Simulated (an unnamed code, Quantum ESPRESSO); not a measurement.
# Tuning the work function of W(110), part 2 of 9

Aim: how a monolayer of each of several elements shifts the work function of W(110).

Quantum ESPRESSO 7.5; plane-wave DFT, PBE, GBRV ultrasoft pseudopotentials; geometry by the unnamed code with PAW datasets.

So far. Step 2 (Geometry from the unnamed code, clean face): The relaxation lowers the energy by 3 meV an atom. Held were the atoms numbered 1, 2 and 3; the forces quoted are those on the free ones.

### 3. SCF with pw.x, clean face

Open boundaries by another road: assume_isolated = 'esm' with bc1, the slab centred on z = 0.

Level of this step: plane-wave DFT, PBE, GBRV ultrasoft pseudopotentials (Quantum ESPRESSO 7.5).

Input file clean.esm.in:

```
&control
  prefix = 'clean.esm'
  outdir = './out'
  pseudo_dir = './pseudo'
  calculation = 'scf'
  tprnfor = .true.
/
&system
  ibrav = 0
  nat = 5
  ntyp = 1
  ecutwfc = 40
  ecutrho = 200
  occupations = 'smearing'
  smearing = 'mv'
  degauss = 0.02
  assume_isolated = 'esm'
  esm_bc = 'bc1'
/
&electrons
  conv_thr = 1e-07
  mixing_beta = 0.4
  electron_maxstep = 120
  mixing_mode = 'local-TF'
/
ATOMIC_SPECIES
  W   183.8400  w_pbe_v1.2.uspp.F.UPF
CELL_PARAMETERS angstrom
  2.23445742850000 -1.58000000000000 0.00000000000000
  2.23445742850000 1.58000000000000 0.00000000000000
  0.00000000000000 0.00000000000000 24.93782971420000
ATOMIC_POSITIONS crystal
  W   0.000000000000 0.000000000000 -0.179116249942
  W   0.500000000000 0.500000000000 -0.089515131642
  W   0.000000000000 0.000000000000 0.000085986558
  W   0.500000000000 0.500000000000 0.091298120633
  W   0.000000000000 -0.000000000000 0.179116249942
K_POINTS automatic
  10 10 1 0 0 0
```

On the command line:

```sh
$ OMP_NUM_THREADS=1 mpirun -n 4 pw.x -nk 4 -in clean.esm.in > clean.esm.out
```

What it wrote:

```text
Program PWSCF v.7.5 starts
[citation notice left out]

     Parallel version (MPI & OpenMP), running on       4 processor cores
     Number of MPI processes:                 4
     Threads/MPI process:                     1

     MPI processes distributed on     1 nodes
[...]
Current dimensions of program PWSCF are:
     Max number of different atomic species (ntypx) = 10
     Max number of k-points (npk) =  40000
     Max angular momentum in pseudopotentials (lmaxx) =  4
     Message from routine setup:
     using ibrav=0 with symmetry is DISCOURAGED, use correct ibrav instead

     K-points division:     npool     =       4
     Subspace diagonalization in iterative solution of the eigenvalue problem:
     a serial algorithm will be used

     G-vector sticks info
     --------------------
     sticks:   dense  smooth     PW     G-vecs:    dense   smooth      PW
     Sum         399     321     99                56799    40549    7627

     Using Slab Decomposition

     bravais-lattice index     =            0
     lattice parameter (alat)  =       5.1715  a.u.
     unit-cell volume          =    1188.2681 (a.u.)^3
     number of atoms/cell      =            5
     number of atomic types    =            1
     number of electrons       =        70.00
     number of Kohn-Sham states=           42
     kinetic-energy cutoff     =      40.0000  Ry
     charge density cutoff     =     200.0000  Ry
     scf convergence threshold =      1.0E-07
     mixing beta               =       0.4000
     number of iterations used =            8  local-TF  mixing
     Exchange-correlation= SLA  PW   PBE  PBE
                           (   1   4   3   4   0   0   0)

     Effective Screening Medium Method
     =================================
     Boundary Conditions: Vacuum-Slab-Vacuum
     total charge in unit cell        =   0.0000
     grid points for fit at edges     =        4

     celldm(1)=   5.171501  celldm(2)=   0.000000  celldm(3)=   0.000000
     celldm(4)=   0.000000  celldm(5)=   0.000000  celldm(6)=   0.000000

     crystal axes: (cart. coord. in units of alat)
               a(1) = (   0.816497  -0.577350   0.000000 )
               a(2) = (   0.816497   0.577350   0.000000 )
               a(3) = (   0.000000   0.000000   9.112571 )

     reciprocal axes: (cart. coord. in units 2 pi/alat)
               b(1) = (  0.612372 -0.866025  0.000000 )
               b(2) = (  0.612372  0.866025 -0.000000 )
               b(3) = ( -0.000000  0.000000  0.109739 )

     PseudoPot. # 1 for W  read from file:
     ./pseudo/w_pbe_v1.2.uspp.F.UPF
     Pseudo is Ultrasoft + core correction, Zval = 14.0
     Generated by new atomic code, or converted to UPF format
     Using radial grid of  923 points,  8 beta functions with:
                l(1) =   0
                l(2) =   0
                l(3) =   0
                l(4) =   1
                l(5) =   1
                l(6) =   2
                l(7) =   2
                l(8) =   3
     Q(r) pseudized with  6 coefficients,  rinner =    1.350   1.350   1.350
                                                       1.350   1.350   1.350
                                                       1.350

     atomic species   valence    mass     pseudopotential
     W                14.00   183.84000     W ( 1.00)

      4 Sym. Ops. (no inversion) found

   Cartesian axes

     site n.     atom                  positions (alat units)
         1        W      tau(   1) = (   0.0000000   0.0000000  -1.6322096  )
         2        W      tau(   2) = (   0.8164966   0.0000000  -0.8157130  )
         3        W      tau(   3) = (   0.0000000   0.0000000   0.0007836  )
         4        W      tau(   4) = (   0.8164966   0.0000000   0.8319606  )
         5        W      tau(   5) = (   0.0000000   0.0000000   1.6322096  )

     number of k points=    31  Marzari-Vanderbilt smearing, width (Ry)=  0.0200
                       cart. coord. in units 2pi/alat
        k(    1) = (   0.0000000   0.0000000   0.0000000), wk =   0.0200000
        k(    2) = (   0.0612372   0.0866025   0.0000000), wk =   0.0800000
        k(    3) = (   0.1224745   0.1732051   0.0000000), wk =   0.0800000
        k(    4) = (   0.1837117   0.2598076   0.0000000), wk =   0.0800000
        k(    5) = (   0.2449490   0.3464102   0.0000000), wk =   0.0800000
        k(    6) = (  -0.3061862  -0.4330127   0.0000000), wk =   0.0400000
        k(    7) = (   0.1224745  -0.0000000   0.0000000), wk =   0.0400000
        k(    8) = (   0.1837117   0.0866025   0.0000000), wk =   0.0800000
        k(    9) = (   0.2449490   0.1732051   0.0000000), wk =   0.0800000
        k(   10) = (   0.3061862   0.2598076   0.0000000), wk =   0.0800000
[...]
k(   31) = (  -0.6123724   0.0000000   0.0000000), wk =   0.0200000

     Dense  grid:    56799 G-vectors     FFT dimensions: (  24,  24, 216)

     Smooth grid:    40549 G-vectors     FFT dimensions: (  24,  24, 192)

     Initial potential from superposition of free atoms

     starting charge      69.4983, renormalised to      70.0000

     negative rho (up, down):  3.201E-01 0.000E+00
     Starting wfcs are   65 randomized atomic wfcs

     Self-consistent Calculation

     iteration #  1     ecut=    40.00 Ry     beta= 0.40
     Davidson diagonalization with overlap
     ethr =  1.00E-02,  avg # of iterations =  1.7

     Threshold (ethr) on eigenvalues was too large:
     Diagonalizing with lowered threshold

     Davidson diagonalization with overlap
     ethr =  7.44E-04,  avg # of iterations =  5.3

     negative rho (up, down):  3.196E-01 0.000E+00

     total energy              =    -795.51437213 Ry
     estimated scf accuracy    <       0.72411357 Ry

     iteration #  2     ecut=    40.00 Ry     beta= 0.40
[...]
negative rho (up, down):  3.206E-01 0.000E+00

[...]
total energy              =    -795.42508857 Ry
     estimated scf accuracy    <       0.36520070 Ry

     iteration #  3     ecut=    40.00 Ry     beta= 0.40
[...]
negative rho (up, down):  3.262E-01 0.000E+00

[...]
total energy              =    -795.43351941 Ry
     estimated scf accuracy    <       0.04222419 Ry

[...]
c_bands:  2 eigenvalues not converged
     c_bands:  1 eigenvalues not converged
[...]
negative rho (up, down):  3.303E-01 0.000E+00

[...]
total energy              =    -795.47428741 Ry
     estimated scf accuracy    <       0.00113331 Ry

     iteration # 10     ecut=    40.00 Ry     beta= 0.40
[...]
negative rho (up, down):  3.311E-01 0.000E+00

[...]
total energy              =    -795.47376659 Ry
     estimated scf accuracy    <       0.00041712 Ry

     iteration # 11     ecut=    40.00 Ry     beta= 0.40
[...]
negative rho (up, down):  3.329E-01 0.000E+00

[...]
total energy              =    -795.47162111 Ry
     estimated scf accuracy    <       0.00022094 Ry

     iteration # 12     ecut=    40.00 Ry     beta= 0.40
[...]
negative rho (up, down):  3.329E-01 0.000E+00

[...]
total energy              =    -795.47038614 Ry
     estimated scf accuracy    <       0.00006137 Ry

     iteration # 13     ecut=    40.00 Ry     beta= 0.40
[...]
negative rho (up, down):  3.325E-01 0.000E+00

[...]
total energy              =    -795.47019019 Ry
     estimated scf accuracy    <       0.00004172 Ry

     iteration # 14     ecut=    40.00 Ry     beta= 0.40
[...]
negative rho (up, down):  3.324E-01 0.000E+00

[...]
total energy              =    -795.47014185 Ry
     estimated scf accuracy    <       0.00000406 Ry

     iteration # 15     ecut=    40.00 Ry     beta= 0.40
[...]
c_bands:  1 eigenvalues not converged
     c_bands:  1 eigenvalues not converged
[...]
negative rho (up, down):  3.325E-01 0.000E+00

[...]
total energy              =    -795.47003272 Ry
     estimated scf accuracy    <       0.00000861 Ry

     iteration # 16     ecut=    40.00 Ry     beta= 0.40
[...]
negative rho (up, down):  3.326E-01 0.000E+00

[...]
total energy              =    -795.46998921 Ry
     estimated scf accuracy    <       0.00000250 Ry

     iteration # 17     ecut=    40.00 Ry     beta= 0.40
[...]
negative rho (up, down):  3.325E-01 0.000E+00

[...]
total energy              =    -795.46997606 Ry
     estimated scf accuracy    <       0.00000132 Ry

     iteration # 18     ecut=    40.00 Ry     beta= 0.40
[...]
negative rho (up, down):  3.325E-01 0.000E+00

[...]
total energy              =    -795.46990563 Ry
     estimated scf accuracy    <       0.00000147 Ry

     iteration # 19     ecut=    40.00 Ry     beta= 0.40
[...]
negative rho (up, down):  3.324E-01 0.000E+00

[...]
total energy              =    -795.46991624 Ry
     estimated scf accuracy    <       0.00000045 Ry

     iteration # 20     ecut=    40.00 Ry     beta= 0.40
[...]
negative rho (up, down):  3.324E-01 0.000E+00

[...]
total energy              =    -795.46992272 Ry
     estimated scf accuracy    <       0.00000013 Ry

     iteration # 21     ecut=    40.00 Ry     beta= 0.40
[...]
c_bands:  1 eigenvalues not converged
     c_bands:  1 eigenvalues not converged
[...]
negative rho (up, down):  3.325E-01 0.000E+00

[...]
End of self-consistent calculation

          k = 0.0000 0.0000 0.0000 (  5029 PWs)   bands (ev):

   -79.1758 -79.1404 -79.0823 -78.9106 -78.8814 -43.9222 -43.6824 -43.3268
   -43.1183 -43.0166 -42.9851 -42.8448 -42.7939 -42.7900 -42.7797 -42.7598
   -42.6109 -42.5839 -42.4432 -42.4237 -14.2445 -13.1701 -11.8463 -11.1078
   -11.0660  -8.4086  -7.9557  -7.2414  -6.7020  -6.5930  -6.3837  -6.3109
    -6.2146  -6.1382  -5.7836  -5.0472  -4.7456  -4.3343  -3.2929  -3.1442
    -3.0255  -2.9637

          k = 0.0612 0.0866 0.0000 (  5065 PWs)   bands (ev):

   -79.1670 -79.1333 -79.0775 -78.9047 -78.8756 -43.8900 -43.6729 -43.3635
   -43.1549 -43.0614 -43.0149 -42.8556 -42.8347 -42.8296 -42.8203 -42.7929
   -42.6561 -42.6271 -42.4854 -42.4656 -13.8946 -12.8417 -11.5175 -10.7561
   -10.7083  -8.3320  -7.9088  -7.2159  -6.9998  -6.7489  -6.5741  -6.4603
    -6.3882  -5.9283  -5.5061  -5.4323  -4.8925  -4.3932  -3.5200  -3.4140
    -3.0674  -3.0260

          k = 0.1225 0.1732 0.0000 (  5057 PWs)   bands (ev):

   -79.1432 -79.1145 -79.0657 -78.8892 -78.8604 -43.8034 -43.6696 -43.4904
   -43.3109 -43.2223 -43.0640 -42.9798 -42.9645 -42.8949 -42.8635 -42.8170
   -42.7807 -42.7517 -42.5271 -42.5059 -12.9562 -12.0254 -10.7927  -9.9090
    -9.9010  -8.1919  -7.9118  -7.4998  -7.3241  -7.1539  -6.9330  -6.7439
    -6.6056  -6.1926  -6.0125  -4.8811  -4.6455  -3.6487  -3.5304  -3.4617
    -3.2999  -3.0585

          k = 0.1837 0.2598 0.0000 (  5087 PWs)   bands (ev):

   -79.1120 -79.0911 -79.0530 -78.8701 -78.8416 -43.7692 -43.7534 -43.6260
   -43.5798 -43.3614 -43.2016 -43.1445 -43.1078 -42.9722 -42.9062 -42.8924
   -42.8285 -42.7768 -42.5426 -42.5199 -11.7715 -11.2442 -10.4273  -9.5912
    -9.3158  -8.1077  -7.9817  -7.8061  -7.5306  -7.2504  -7.0147  -6.9641
    -6.7427  -6.1498  -6.1178  -3.5843  -3.5364  -3.4579  -3.1069  -3.0515
    -2.7614  -2.5064

          k = 0.2449 0.3464 0.0000 (  5106 PWs)   bands (ev):

   -79.0839 -79.0712 -79.0463 -78.8546 -78.8264 -43.9375 -43.8941 -43.8182
   -43.5976 -43.4971 -43.3005 -43.1882 -43.1431 -43.0624 -43.0244 -42.8812
   -42.8083 -42.7947 -42.5499 -42.5263 -10.9920 -10.9866 -10.4242  -9.7926
    -9.3401  -8.3748  -8.2432  -7.9112  -7.8625  -7.6086  -7.0504  -6.3070
    -6.1297  -5.0034  -4.7406  -3.2926  -3.0278  -2.9678  -2.6490  -2.5358
    -2.4509  -2.3311

          k =-0.3062-0.4330 0.0000 (  5092 PWs)   bands (ev):

   -79.0722 -79.0612 -79.0470 -78.8486 -78.8206 -44.0120 -43.9512 -43.9138
   -43.6261 -43.5661 -43.2339 -43.1532 -43.1504 -43.1349 -43.1158 -42.8600
   -42.8192 -42.7930 -42.5525 -42.5280 -10.9900 -10.9242 -10.3126  -9.8998
    -9.3896  -8.4857  -8.3526  -8.0420  -7.9990  -7.8252  -6.7394  -6.0830
    -5.6082  -4.3435  -3.7209  -3.1107  -3.0722  -2.9728  -2.6455  -2.6008
    -2.3065  -1.8575

[...]
the Fermi energy is    -4.8670 ev

!    total energy              =    -795.46989725 Ry
     estimated scf accuracy    <       0.00000004 Ry
     smearing contrib. (-TS)   =      -0.00185236 Ry
     internal energy E=F+TS    =    -795.46804490 Ry

     The total energy is F=E-TS. E is the sum of the following terms:
     one-electron contribution =   16935.45169236 Ry
     hartree contribution      =   -8496.00994715 Ry
     xc contribution           =    -206.00450710 Ry
     ewald contribution        =   -9028.90528301 Ry

     convergence has been achieved in  21 iterations

     negative rho (up, down):  3.325E-01 0.000E+00

     Forces acting on atoms (cartesian axes, Ry/au):

     atom    1 type  1   force =     0.00000000    0.00000000    0.01365114
     atom    2 type  1   force =     0.00000000    0.00000000   -0.02646841
     atom    3 type  1   force =     0.00000000    0.00000000    0.01284072
     atom    4 type  1   force =     0.00000000    0.00000000   -0.00037617
     atom    5 type  1   force =     0.00000000    0.00000000    0.00025168

     Total force =     0.032435     Total SCF correction =     0.001053

[...]
=------------------------------------------------------------------------------=
   JOB DONE.
=------------------------------------------------------------------------------=
[...]
```

Read from the output:

| Quantity | Value |
| --- | --- |
| free energy | -10822.9193 eV |
| Fermi energy | -4.867 eV |
| vacuum line at the lower end of the cell, over the Fermi level | 4.896 eV |
| vacuum line at the upper end of the cell, over the Fermi level | 4.838 eV |

The potential energy, planar mean oscillates, so the rows of the table below give means over windows of 2.2 Å about each position, cut where the curve ends. Its maxima inside the range that stand out by 2 % of the span (Å: eV): -3.4: -2.80, -1.1: -3.06, 1.1: -2.62, 3.4: -3.29. Its minima: -4.5: -15.3, -2.2: -15.9, 0.0: -15.8, 2.3: -15.9, 4.5: -15.3.

Electrostatic potential energy of an electron; zero at the Fermi level. The potential energy, planar mean by z; means over each step:

```csv
z (Å),"potential energy, planar mean (eV)"
-11.37,4.90
-9.17,4.89
-6.97,4.43
-4.77,-8.57
-2.57,-9.84
-0.37,-9.86
1.83,-9.71
4.03,-9.66
6.23,2.18
8.43,4.82
10.63,4.84
```

The vacuum levels are read from the outermost 0.7 Å of the cell on either side.

The run needed 21 iterations to bring the estimated error under 1e-07 Ry; the largest force on any atom, held or free, is 0.68 eV/Å.

Inside the slab this potential holds the local part of the pseudopotentials, which can be repulsive at the nuclei; only its value in the vacuum has a meaning of its own.

[end of part 2 of 9]

[Logs are printed without paths, hosts, clocks, repeated set-up lines and the standing remarks that a program may print on its own settings, such as how far it seeks lower states.]

[Hosts, paths, dates, database ids (printed as entryN), source tags and the programs' standing remarks are cut or masked in the printed files.]

[Maps of the electrostatic potential energy from the unnamed code leave out the sawtooth potential of an applied field or a dipole correction, so their vacuum need not be flat; planar profiles and work functions include it.]
